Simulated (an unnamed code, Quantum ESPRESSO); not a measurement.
# Calculated records

```
Evanescent states of RbCl, rock salt type, lattice constant set to 6.776 Å
1.0
     4.79136    0.00000    0.00000
     0.00000    4.79136    0.00000
     0.00000    0.00000    6.77600
Rb Cl
2 2
Direct
  0.00000 0.00000 0.00000
  0.50000 0.50000 0.50000
  0.50000 0.50000 0.00000
  0.00000 0.00000 0.50000
# method: plane-wave DFT, LDA, GBRV ultrasoft pseudopotentials (and 2 further levels or steps)
# program: Quantum ESPRESSO 7.5 and the unnamed code
# settings of one run: cutoff 40 Ry, fixed occupations, nbnd 20, SCF threshold 1.00e-9 Ry, gbrv-lda-1.5 potentials, 6×6×4 k-mesh, mpi ranks 2, pools 2, omp threads 1
# notes: The structure was built from a prototype and need not be the compound’s stable phase. A semilocal gap is too small, often by a third to a half and by more in narrow-gap crystals, so real barriers decay faster. Spin-orbit coupling is left out; depending on the atoms that carry the levels of interest, it can split and shift them by tens to hundreds of meV.
# gap on the SCF mesh: 4.30 eV
# smallest κ at mid-gap among the four k points, at the zone centre: 0.342 Å⁻¹
# peak of the smallest κ in the stop band at the zone centre: 0.343 Å⁻¹
# peak of the smallest κ in the stop band at (1/2, 0): 0.465 Å⁻¹
# peak of the smallest κ in the stop band at (1/2, 1/2): 0.449 Å⁻¹
# peak of the smallest κ in the stop band at (1/4, 0): 0.393 Å⁻¹
# energy of the peak at the zone centre, over the highest filled level: 1.92 eV
# peak at the zone centre by the unnamed code: 0.343 Å⁻¹
```

Wall times in the study that this comes from, which may hold more runs than are used here (LDA, RbCl, 4 atoms), on shared hosts:

| program | run | k-mesh | cutoff | hardware | wall time |
| --- | --- | --- | --- | --- | --- |
| unnamed code | SCF and transmission | 6×6×4 | 420 eV | 2 threads of Intel Xeon 6975P-C (Granite Rapids) | 30 s |

Each time is that of one step. Some steps read the files of earlier runs, which need not all be listed here.

[Logs are printed without paths, hosts, clocks, repeated set-up lines and the standing remarks that a program may print on its own settings, such as how far it seeks lower states.]

[Hosts, paths, dates, database ids (printed as entryN), source tags and the programs' standing remarks are cut or masked in the printed files.]

[Maps of the electrostatic potential energy from the unnamed code leave out the sawtooth potential of an applied field or a dipole correction, so their vacuum need not be flat; planar profiles and work functions include it.]
